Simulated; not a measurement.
# Ta on Al(111), half in the top layer, both faces: core shifts and d bands

How do strain and neighbours shift the levels in Ta on Al(111), half in the top layer, both faces? Spin–orbit coupling is left out of the bands throughout.

Main program and level: unnamed code; DFT, PBEsol, plane-wave PAW, default files, scalar-relativistic.

**1. Set-up**

The cell holds 5 atoms: 5 Al. Cell: a = 2.857 Å, b = 2.857 Å, c = 23.330 Å, α = 90.0°, β = 90.0°, γ = 60.0°. It derives from Al. Vacuum lies along c.

**2. The clean face**

The clean face is the reference for what the added atoms change.

Contents of input.yaml:

```yaml
crystal:
  lattice:
    - [2.856711396, 0.0, 0.0]
    - [1.428355698, 2.4739846402, 0.0]
    - [0.0, 0.0, 23.3299803501]
  atoms:
    - { symbol: Al, position: [0.0, 0.0, 0.699956884] }
    - { symbol: Al, position: [0.666666667, 0.666666667, 0.599978442] }
    - { symbol: Al, position: [0.333333333, 0.333333333, 0.5] }
    - { symbol: Al, position: [0.0, 0.0, 0.400021558] }
    - { symbol: Al, position: [0.666666667, 0.666666667, 0.300043116] }
kpoints:
  mp_grid: { grid: [18, 18, 1] }
scf:
  occupations: { method: fermi_dirac, width: 0.05 }
  n_extra_bands: 12
hamiltonian:
  xc: pbesol
  pseudopotentials: { kind: paw }
output:
  forces: true
  write_potential: true
  volumetric_format: []
  efg: { contact_densities: true }
  dos:
    projected: true
    de: 0.05
    e_range: [-30, 12]
    method: { smearing: { sigma: 0.1, scheme: gaussian } }
relax:
  f_tol: 0.03
  max_steps: 50
  constraints: [{ sites: [2] }]
```

The run is started by

```bash
> dft run input.yaml --threads 4 --pin off --max-ram 12288MiB --backend cpu --events-out ev --progress --plain --runs-dir out
```

Numbers of over 12 decimals in the logs are rounded to 6 here.

The program printed:

```text
scf.n_extra_bands = 12 over 8 filled bands (N_el = 15.0): the run solves 20 bands
Engine: dft, aarch64-unknown-linux-gnu
Pseudopotentials: kind: paw
Pseudopotential: Al, paw, valence charge 3, recommended cutoff 420 eV (normal), Al.paw
Functional definition: PBEsol
  exchange = pbesol_x
  correlation = pbesol_c
Crystal: 5 atoms, lattice volume = 164.884 Å³
Basis set: ecut = 420 eV, 3233 PW (Γ), exchange–correlation on 40×40×320 points (8 copies of the dense FFT grid, shifted against one another)
Bands: 20, of which v1, the nominal top of the filled ones, is band 8 counted from 1 (7 counted from 0)
Symmetry: 12 space group operations
Space group: P-3m1 (ITA 164), of the structure as read, at distance tolerance 5.5e-5 Å
k-points: 37 of 324
Non-local potential: Al, projectors of the file, l = 0: 2, l = 1: 2, l = 2: 1
PAW form: soft (Blöchl's): semilocal exchange-correlation on the pseudo side does not see the compensation charge
PAW frozen core: Al, regenerated for the run's functional, and the local potential with it (the file was generated under x = pbe(κ = 0.804, μ = 0.219515), c = pbe(β = 0.066725))
PAW one-centre angular grid: Al, 110 points (default); XC on 64 Gauss nodes
Initial density: superposition of atomic densities (neutral atoms: chi_scale 0, normalization atom), corrected by the library's trained network
Initial wavefunctions: pseudopotential atomic-orbital guess
Functional: x = pbesol(κ = 0.804, μ = 0.123457), c = pbesol(β = 0.046)
SCF iter   1: F=—  HF=-2621.876658 eV  |F-HF|=—  |Δ(HF+E_count)|=         —  Δρ=1.30e-3  dr2=4.56e-2  ethr=1.77e-3  ⟨swp⟩=9.1  Hψ=5861  notcnv=0  defer=46
preconditioner: auto → LDOS  [metal: Δε(μ)=0.108 eV  Ē_g=8.796 eV  σ=0.050 eV  W_gap=0.49  n_scr=12 (ndim 8)  ℏωp=11.2 eV  f_vac=0.394  D(μ)=1.96/eV (n_scr^D=10)  β→1.0]
SCF iter   2: F=—  HF=-2621.875713 eV  |F-HF|=—  |Δ(HF+E_count)|=   9.46e-4  Δρ=3.78e-4  dr2=9.65e-4  ethr=3.04e-4  ⟨swp⟩=2.2  Hψ=1196  notcnv=0  defer=159
SCF iter   3: F=—  HF=-2621.875631 eV  |F-HF|=—  |Δ(HF+E_count)|=   8.16e-5  Δρ=7.68e-5  dr2=1.04e-4  ethr=6.44e-6  ⟨swp⟩=2.6  Hψ=880  notcnv=0  defer=163
iter 4 did not close the SCF: its close was put off for the readings that it lacked (scf_convergence_deferred on its scf_iter line)
SCF iter   4: F=-2621.875627 eV  HF=-2621.875630 eV  |F-HF|=2.42e-6  |Δ(HF+E_count)|=   1.83e-6  Δρ=1.75e-5  dr2=3.53e-6  ethr=6.92e-7  ⟨swp⟩=1.3  Hψ=653  notcnv=0  defer=163
iter 5 did not close the SCF: its close was put off for the readings that it lacked (scf_convergence_deferred on its scf_iter line)
SCF iter   5: F=-2621.875630 eV  HF=-2621.875630 eV  |F-HF|=7.50e-9  |Δ(HF+E_count)|=   5.02e-7  Δρ=2.82e-6  dr2=6.50e-8  ethr=2.36e-8  ⟨swp⟩=1.9  Hψ=735  notcnv=0  defer=162
SCF iter   6: F=-2621.875630 eV  HF=-2621.875630 eV  |F-HF|=1.42e-9  |Δ(HF+E_count)|=   3.93e-8  Δρ=8.80e-7  dr2=2.66e-9  ethr=4.33e-10  ⟨swp⟩=12.8  Hψ=5372  notcnv=0
SCF 1 converged in 6 iterations: F = -2621.875630 eV  dr2 = 2.66e-9
  greatest PAW one-centre occupation: 0.465 electrons in one spin orbital (limit 2), on the Al atom at site 4 (counted from 0), in its partial waves of l = 0
relax step   1: F+E_penalty+E_count = -2621.87563006 eV  Δ(F+E_penalty+E_count) = +0.000e0 eV  max|allowed force component| = 1.009e-1 eV/Å  Δτ_max = 0.0000 Å  (6 SCF iters, dr2 threshold 2.25e-5 eV, accepted)
Initial density: handed on by an earlier stage of this run
Initial wavefunctions: those handed on with the density
iter 1 solved again at ethr=1.98e-4 eV; its pass at ethr=3.10e-3 eV (dr2=2.98e-2 eV) is discarded
SCF iter   1: F=—  HF=-2621.879972 eV  |F-HF|=—  |Δ(HF+E_count)|=         —  Δρ=1.10e-3  dr2=3.18e-2  ethr=1.98e-4  ⟨swp⟩=1.9  Hψ=3111  notcnv=0  defer=188
preconditioner: auto → LDOS  [metal: Δε(μ)=0.063 eV  Ē_g=8.815 eV  σ=0.050 eV  W_gap=0.28  n_scr=12 (ndim 8)  ℏωp=11.2 eV  f_vac=0.394  D(μ)=1.75/eV (n_scr^D=10)  β→1.0]
SCF iter   2: F=—  HF=-2621.878044 eV  |F-HF|=—  |Δ(HF+E_count)|=   1.93e-3  Δρ=3.63e-4  dr2=2.15e-3  ethr=1.98e-4  ⟨swp⟩=1.8  Hψ=645  notcnv=0  defer=188
SCF iter   3: F=—  HF=-2621.877704 eV  |F-HF|=—  |Δ(HF+E_count)|=   3.40e-4  Δρ=7.45e-5  dr2=7.86e-5  ethr=1.43e-5  ⟨swp⟩=2.1  Hψ=830  notcnv=0  defer=188
SCF iter   4: F=—  HF=-2621.877692 eV  |F-HF|=—  |Δ(HF+E_count)|=   1.15e-5  Δρ=1.48e-5  dr2=2.57e-6  ethr=5.24e-7  ⟨swp⟩=1.4  Hψ=761  notcnv=0  defer=188
SCF iter   5: F=-2621.877693 eV  HF=-2621.877693 eV  |F-HF|=2.12e-8  |Δ(HF+E_count)|=   4.69e-7  Δρ=3.28e-6  dr2=4.85e-8  ethr=6.67e-10  ⟨swp⟩=14.0  Hψ=5485  notcnv=0
SCF 2 converged in 5 iterations: F = -2621.877693 eV  dr2 = 4.85e-8
relax step   2: F+E_penalty+E_count = -2621.87769295 eV  Δ(F+E_penalty+E_count) = -2.063e-3 eV  max|allowed force component| = 4.223e-2 eV/Å  Δτ_max = 0.0383 Å  (5 SCF iters, accepted)
SCF iter   1: F=—  HF=-2621.878275 eV  |F-HF|=—  |Δ(HF+E_count)|=         —  Δρ=3.05e-4  dr2=2.45e-3  ethr=1.61e-4  ⟨swp⟩=3.2  Hψ=1878  notcnv=0  defer=193
preconditioner: auto → LDOS  [metal: Δε(μ)=0.070 eV  Ē_g=8.793 eV  σ=0.050 eV  W_gap=0.32  n_scr=12 (ndim 8)  ℏωp=11.2 eV  f_vac=0.394  D(μ)=1.81/eV (n_scr^D=10)  β→1.0]
SCF iter   2: F=—  HF=-2621.878125 eV  |F-HF|=—  |Δ(HF+E_count)|=   1.50e-4  Δρ=9.43e-5  dr2=1.24e-4  ethr=1.64e-5  ⟨swp⟩=1.3  Hψ=1052  notcnv=0  defer=193
SCF iter   3: F=—  HF=-2621.878101 eV  |F-HF|=—  |Δ(HF+E_count)|=   2.40e-5  Δρ=2.12e-5  dr2=5.72e-6  ethr=8.25e-7  ⟨swp⟩=2.2  Hψ=838  notcnv=0  defer=193
SCF iter   4: F=—  HF=-2621.878081 eV  |F-HF|=—  |Δ(HF+E_count)|=   2.02e-5  Δρ=4.35e-6  dr2=2.26e-7  ethr=3.82e-8  ⟨swp⟩=1.2  Hψ=592  notcnv=0  defer=193
SCF iter   5: F=-2621.878081 eV  HF=-2621.878081 eV  |F-HF|=2.46e-10  |Δ(HF+E_count)|=   4.03e-8  Δρ=1.06e-6  dr2=3.54e-9  ethr=6.67e-10  ⟨swp⟩=13.3  Hψ=4604  notcnv=0
SCF 3 converged in 5 iterations: F = -2621.878081 eV  dr2 = 3.54e-9
relax step   3: F+E_penalty+E_count = -2621.87808130 eV  Δ(F+E_penalty+E_count) = -3.883e-4 eV  max|allowed force component| = 1.539e-4 eV/Å  Δτ_max = 0.0106 Å  (5 SCF iters, accepted)
NSCF: frozen V_eff on 37 k-points
the band table was solved once a step of the walk had ended and its energy, with any forces and stress, was formed, with the checks that follow a solve (5693 applications of the Hamiltonian). They found nothing against the state; the energy, forces and stress were not computed again (output.eigenvalues in the input reference)
WARN: The output density's exchange-correlation potential varies sharply where the density is thin. Do not read a vacuum level from v_tot or v_xc, or from such a field of the output density. On a cell that repeats whose density bears no net charge and no dipole along the vacuum's axis use v_es (v_loc + v_h of the components); under efield.dipole_correction with no amplitude use v_es + v_field, which holds any externa [...]
SCF converged after 5 iterations
Free energy (F): -2621.878081 eV
Harris-Foulkes:  -2621.878081 eV  (|F-HF|=2.46e-10)
Internal energy: -2621.862215 eV  (E = F + TS)
E sigma→0 (E₀):  -2621.870148 eV
Entropy (-TS):   -0.015867 eV (-3.173 meV/atom)
Fermi energy:    1.907292 eV
--- Per-component energies (eV) ---
  E_band       = -34.470992
  E_kinetic    = 110.747190
  E_local      = -2805.794130  (includes V_loc(G=0)·N_el)
  E_nonlocal   = 52.342929
  E_hartree    = 1384.571619
  E_xc         = -194.843048
  E_vxc        = -142.925544  (∫ρ·V_xc dr)
  E_paw        = -2273.423644  (= ΣΔE_a)
  E_vpaw       = -17.982277  (= ΣTr[D̂ρ^β])
  E_aug_tail   = -0.000013  (compensation charges beyond the density's cutoff)
  E_ewald      = 1104.441186
  E_core_change = 0.095695  (= ΣΔE_core)
  E_smearing   = -0.015867  (= −TS)
  E_closure    = 0.000000  (closes the sum)
  Σ components = -2621.878081   (vs F -2621.878081, Δ=0.00e0)
--- Forces (eV/Å), atoms counted from 1 ---
  atom   1  Al    -0.00000000     0.00000000    -0.00006703
  atom   2  Al    -0.00000000     0.00000000     0.00015394
  atom   3  Al    -0.00000000     0.00000000     0.00000000
  atom   4  Al     0.00000000    -0.00000000    -0.00015394
  atom   5  Al     0.00000000    -0.00000000     0.00006703
  max |Σ_I F_I| component: 4.63e-18 eV/Å
--- PAW observables at the nuclei: V_zz in 10²¹ V/m², potentials from the cell's mean, atoms counted from 1 ---
  atom   1  Al V_zz =    +1.338889   η = 0.0000   by run symmetry: allowed
            electrostatic potential = -1222.449434 V   contact ρ = 10047.159143 e/Å³
  atom   2  Al V_zz =    -0.340353   η = 0.0000   by run symmetry: allowed
            electrostatic potential = -1222.612626 V   contact ρ = 10045.598606 e/Å³
  atom   3  Al V_zz =    -0.237556   η = 0.0000   by run symmetry: allowed
            electrostatic potential = -1222.654881 V   contact ρ = 10045.516777 e/Å³
  atom   4  Al V_zz =    -0.340353   η = 0.0000   by run symmetry: allowed
            electrostatic potential = -1222.612626 V   contact ρ = 10045.598606 e/Å³
  atom   5  Al V_zz =    +1.338889   η = 0.0000   by run symmetry: allowed
            electrostatic potential = -1222.449434 V   contact ρ = 10047.159143 e/Å³
--- Band table (eV; the first three rows and the last of 37) ---
  k-point 0: bands = [... 4 lower, -3.6704, -1.6496, 0.8076, 3.1615, 5.0078, 6.1356, 6.3004, 8.3140, ... 8 higher]
  k-point 1: bands = [... 4 lower, -3.5972, -1.5798, 0.8772, 3.2301, 5.0784, 6.2076, 6.3721, 8.3797, ... 8 higher]
  k-point 2: bands = [... 4 lower, -3.3782, -1.3707, 1.0852, 3.4336, 5.2869, 6.4203, 6.5837, 8.5312, ... 8 higher]
  k-point 36: bands = [... 4 lower, -0.4739, -0.4739, 0.3526, 0.3526, 0.8659, 1.6386, 2.6057, 2.6057, ... 8 higher]
--- Relaxed structure (3 steps of the walk, 3 accepted, 0 SCFs on fresh bases) ---
  F+E_penalty+E_count = -2621.87808130 eV   max|allowed force component| = 1.539e-4 eV/Å
  atoms:
    - { symbol: Al, position: [-1.8502839106356636e-18, -1.1102230256591337e-18, 0.699141] }
    - { symbol: Al, position: [0.666667, 0.666667, 0.598792] }
    - { symbol: Al, position: [0.333333, 0.333333, 0.500000] }
    - { symbol: Al, position: [0, -1.1102230256591317e-18, 0.401208] }
    - { symbol: Al, position: [0.666667, 0.666667, 0.300859] }
```

It took 5.6 s on 4 threads of Arm Neoverse V1, shared host; peak memory 0.48 GiB.

The steps of the relaxation:

```csv
step,energy less that of the first step (eV),largest force component (eV/Å)
1,0.0000,0.1009
2,-0.0021,0.0422
3,-0.0025,0.0002
```

Forces are held to the 12 operations that the run works with; a distortion that breaks them can't arise in this run.

The atoms that moved most (Å):

```
atom     dx     dy      dz  length
 Al4  0.000  0.000   0.028   0.028
 Al2  0.000  0.000  -0.028   0.028
 Al5  0.000  0.000   0.019   0.019
 Al1  0.000  0.000  -0.019   0.019
```

The relaxed structure:

```cif
data_structure
_symmetry_space_group_name_H-M 'P 1'
_symmetry_Int_Tables_number 1
_cell_length_a 2.8567
_cell_length_b 2.8567
_cell_length_c 23.3300
_cell_angle_alpha 90.000
_cell_angle_beta 90.000
_cell_angle_gamma 60.000
_cell_volume 164.88
loop_
_atom_site_label
_atom_site_type_symbol
_atom_site_fract_x
_atom_site_fract_y
_atom_site_fract_z
_atom_site_occupancy
Al1 Al 0.00000 0.00000 0.69914 1
Al2 Al 0.66667 0.66667 0.59879 1
Al3 Al 0.33333 0.33333 0.50000 1
Al4 Al 0.00000 0.00000 0.40121 1
Al5 Al 0.66667 0.66667 0.30086 1
```

Numbers from this step:

* free energy: -2621.8781 eV
* energy at zero smearing: -2621.8701 eV
* smearing term TS: 0.01587 eV
* Fermi energy: 1.907 eV
* symmetry operations: 12
* zero of energy: Fermi level
* share of occupied states in no projected shell: 0.0159 of the occupied states in the window
* DOS at the Fermi level: 1.859 states/eV/cell
* work function, upper face: 4.162 eV
* work function, lower face: 4.162 eV

This run's widths, added to any smearing of the DOS itself: Gaussian 0.15 eV, Lorentzian 0.2 eV. Table of intensity by binding energy, zero at the Fermi level; values in % of the maximum within 13 eV:

```csv
binding energy (eV),21.2 eV,60 eV,150 eV,1486.7 eV,5414.7 eV
-1,2.49,2.54,2.56,2.49,2.46
0,47.1,48.9,49.0,47.0,46.5
1,97.3,98.3,98.4,97.1,96.8
2,64.0,71.0,71.1,62.8,60.7
3,76.2,83.5,84.6,75.0,72.3
4,67.1,65.6,66.6,67.2,67.1
5,67.3,61.3,62.6,68.1,69.2
6,54.1,51.2,52.3,54.2,54.4
7,56.7,52.4,53.5,56.9,57.4
8,46.6,42.1,43.8,47.2,47.7
9,39.2,32.4,34.2,40.2,41.4
10,34.6,24.5,26.6,36.4,38.5
11,8.98,5.25,5.89,9.76,10.7
12,-,0.772,0.819,1.02,1.07
```

Maxima picked by a test of local sharpness, so broad peaks and shoulders can be missing; peaks within 0.45 eV of a curve's cut are left out. Valence peaks, by row, the first 40 of 70 rows:

| photon energy (eV) | binding energy (eV) | height (% of the maximum within 13 eV) | main shell | its share (%) |
| --- | --- | --- | --- | --- |
| 21.2 | 8.75 | 48.61 | Al 3s | 85.09 |
| 21.2 | 8.1 | 51.28 | Al 3s | 82.96 |
| 21.2 | 7.35 | 61.2 | Al 3s | 83.34 |
| 21.2 | 7.1 | 58.63 | Al 3s | 83.24 |
| 21.2 | 6.35 | 62.34 | Al 3s | 81.7 |
| 21.2 | 5.45 | 84.19 | Al 3s | 83.45 |
| 21.2 | 4.75 | 76.58 | Al 3s | 82.61 |
| 21.2 | 4.2 | 74.81 | Al 3s | 81.4 |
| 21.2 | 3.55 | 81.79 | Al 3s | 78.88 |
| 21.2 | 2.95 | 77.11 | Al 3s | 75.97 |
| 21.2 | 2.2 | 71.1 | Al 3s | 72.16 |
| 21.2 | 1.6 | 71.72 | Al 3s | 75.98 |
| 21.2 | 0.95 | 100 | Al 3s | 81.2 |
| 21.2 | 0.3 | 90.82 | Al 3s | 80.1 |
| 60 | 8.75 | 41.29 | Al 3s | 53.23 |
| 60 | 8.1 | 46.1 | Al 3p | 51.33 |
| 60 | 7.35 | 55.09 | Al 3s | 50.24 |
| 60 | 7.05 | 53.74 | Al 3s | 50.17 |
| 60 | 6.35 | 58.88 | Al 3p | 53.29 |
| 60 | 5.45 | 77.47 | Al 3p | 50.88 |
| 60 | 4.7 | 73.04 | Al 3p | 52.91 |
| 60 | 4.2 | 71.4 | Al 3p | 55.08 |
| 60 | 3.5 | 85.69 | Al 3p | 59.41 |
| 60 | 3 | 83.94 | Al 3p | 63.09 |
| 60 | 2.25 | 86.13 | Al 3p | 68.32 |
| 60 | 1.6 | 79.78 | Al 3p | 61.85 |
| 60 | 0.95 | 100 | Al 3p | 56.2 |
| 60 | 0.3 | 91.52 | Al 3p | 58.34 |
| 150 | 8.75 | 43.24 | Al 3s | 54.14 |
| 150 | 8.1 | 48.06 | Al 3p | 50.05 |
| 150 | 7.35 | 57.09 | Al 3s | 50.99 |
| 150 | 7.1 | 55.11 | Al 3s | 50.85 |
| 150 | 6.35 | 60.59 | Al 3p | 52.12 |
| 150 | 5.45 | 79.05 | Al 3s | 50.68 |
| 150 | 4.7 | 73.81 | Al 3p | 51.08 |
| 150 | 4.2 | 73.28 | Al 3p | 53.12 |
| 150 | 3.5 | 86.06 | Al 3p | 57.58 |
| 150 | 2.95 | 85.08 | Al 3p | 61.17 |
| 150 | 2.25 | 85.93 | Al 3p | 66.48 |
| 150 | 1.6 | 79.9 | Al 3p | 60.62 |

The planar mean, electrostatic potential oscillates, so the rows of the table below give means over windows of 2.33 Å about each position, cut where the curve ends. Its maxima inside the range that stand out by 2 % of the span (Å: eV): 8.2: -0.410, 10.5: -0.581, 12.8: -0.581, 15.2: -0.410. Its minima: 7.0: -7.32, 9.3: -7.44, 11.7: -7.41, 14.0: -7.44, 16.3: -7.32.

From the Fermi level. The planar mean, electrostatic potential by z; means over each step:

```
z (Å)  planar mean, electrostatic potential (eV)
 1.17                                       4.16
 3.50                                       4.14
 5.83                                     -0.375
 8.16                                      -4.56
10.48                                      -4.72
12.82                                      -4.72
15.14                                      -4.56
17.48                                     -0.521
19.80                                       4.14
22.13                                       4.16
```

Recipe: projected DOS times atomic cross section and asymmetry factor (linear light, 0° from the polarisation), occupied states only, Fermi edge at 300 K, a Lorentzian width of 0.2 eV growing by 0 eV per eV of binding energy, and a resolution of 0.15 eV. Each atom is damped by exp[−depth/(λ cos θ)], θ = 45° from the normal, λ from the universal curve. Curves are cut 10 eV under the photon energy, above any shell that the free atom's threshold puts out of reach, or at the lower edge of the window: 11.2 eV at 21.2 eV, 12.7 eV at 60 eV, 12.7 eV at 150 eV, 12.7 eV at 1486.7 eV and 12.7 eV at 5414.7 eV. Matrix elements of the solid and inelastic losses aren't modelled, nor non-dipole terms, which matter above 3 keV.

How the area divides among the shells (%):

| shell | 21.2 eV | 60 eV | 150 eV | 1486.7 eV | 5414.7 eV |
| --- | --- | --- | --- | --- | --- |
| Al 3s | 81.2 | 44.7 | 46.6 | 86.9 | 96.8 |
| Al 3p | 18.8 | 55.3 | 53.4 | 13.1 | 3.2 |

At the Fermi level the DOS is 1.86 states/eV a cell, and on the broadened curves Al 3p holds 69 % of the total there.

(Continued in part 2 of 4.)

[Logs are printed without paths, hosts, clocks, repeated set-up lines and the standing remarks that a program may print on its own settings, such as how far it seeks lower states.]

[Hosts, paths, dates, database ids (printed as entryN), source tags and the programs' standing remarks are cut or masked in the printed files.]

[Maps of the electrostatic potential energy from the program leave out the sawtooth potential of an applied field or a dipole correction, so their vacuum need not be flat; work functions include it.]
